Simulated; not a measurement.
# Calculated records

```
! title: 3-layer 1T-PtSe2 (AA) in a perpendicular field
! method: plane-wave DFT, PBE-D3(BJ), built-in PAW (and 1 further level or step)
! program: unnamed code
! settings of one run: cutoff 420 eV, 12×12×1 k-mesh, smearing width 0.02585 eV, 3 layers, stack 3-layer 1T-PtSe2 (AA), PAW set soft 2
! cost: 12 runs, 21 min in all on 4 threads of Arm Neoverse N1, shared host (the runs of this entry)
! notes: The program’s warnings: xc potential rough in thin density. The main runs have no spin polarisation; a magnetic state could lie lower and would change these results. Spin-orbit coupling is left out, which matters for the bands of elements this heavy.
! gap without field: none
! work function, upper face: 4.65 eV
! equivalent conductor thickness, atoms held: 14.4 Å
CELL_PARAMETERS angstrom
3.74771 0.00000 0.00000
-1.87386 3.24561 0.00000
0.00000 0.00000 30.41132
ATOMIC_POSITIONS crystal
Se 0.66667 0.33333 0.29594
Pt 0.00000 0.00000 0.33919
Se 0.33333 0.66667 0.38132
Se 0.66667 0.33333 0.45750
Pt 0.00000 0.00000 0.50000
Se 0.33333 0.66667 0.54250
Se 0.66667 0.33333 0.61868
Pt 0.00000 0.00000 0.66081
Se 0.33333 0.66667 0.70406
```

[Logs are printed without paths, hosts, clocks, repeated set-up lines and the standing remarks that a program may print on its own settings, such as how far it seeks lower states.]

[Hosts, paths, dates, database ids (printed as entryN), source tags and the programs' standing remarks are cut or masked in the printed files.]

[Maps of the electrostatic potential energy from the program leave out the sawtooth potential of an applied field or a dipole correction, so their vacuum need not be flat; planar profiles and work functions include it.]
